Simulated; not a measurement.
RbH3Pb (model cell, started as cubic perovskite with Pb in the octahedra): relaxing the cell for a phonon run. It takes space group Pm-3m (No. 221, cubic). The conventional cell has a = 4.513 Å, b = 4.513 Å, c = 4.513 Å, α = 90.00°, β = 90.00°, γ = 90.00°. Rb has 12 H at 3.19 Å nearest. Nearest to Pb lie 6 H at 2.26 Å. Nearest to H lie 2 Pb at 2.26 Å and 8 H at 3.19 Å and 4 Rb at 3.19 Å. Farther neighbours are not listed. The calculation used DFT PBEsol, scalar-relativistic, plane waves, PAW; PAW set soft_1, with cutoff 420 eV, 8×8×8 k-mesh, Methfessel-Paxton occupations, smearing width 0.2 eV, PAW set soft 1 in one of its runs. The space group after relaxation (within 0.01 Å) is Pm-3m and the lattice constant a is 4.513 Å. The lattice constant b is 4.513 Å and the lattice constant c is 4.513 Å. The volume per atom is 18.4 Å³. It took 4 runs, 14 s in all on 4 threads of Arm Neoverse V1, shared host (the runs of this entry). The forces vanish by symmetry and the pressure is -0.002 GPa, within the tolerances set. The cell now holds 18.38 Å³/atom. The relaxation keeps the symmetry of its start, so it says nothing on stability against lower symmetry. The structure was built from a prototype and need not be the compound's stable phase. Spin-orbit coupling is left out, which can matter for the heavy elements here. The PAW files were made for PBE and serve the other functionals too. The starting cell was built on a prototype and not taken from a measurement, so the phase need not exist.

```
Rb Pb H
1.0
     4.51284    0.00000    0.00000
     0.00000    4.51284    0.00000
     0.00000    0.00000    4.51284
Rb Pb H
1 1 3
Direct
  0.00000 0.00000 0.00000
  0.50000 0.50000 0.50000
  0.50000 0.50000 0.00000
  0.50000 0.00000 0.50000
  0.00000 0.50000 0.50000
```

[Logs are printed without paths, hosts, clocks, repeated set-up lines and the standing remarks that a program may print on its own settings, such as how far it seeks lower states.]

[Hosts, paths, dates, database ids (printed as entryN), source tags and the programs' standing remarks are cut or masked in the printed files.]
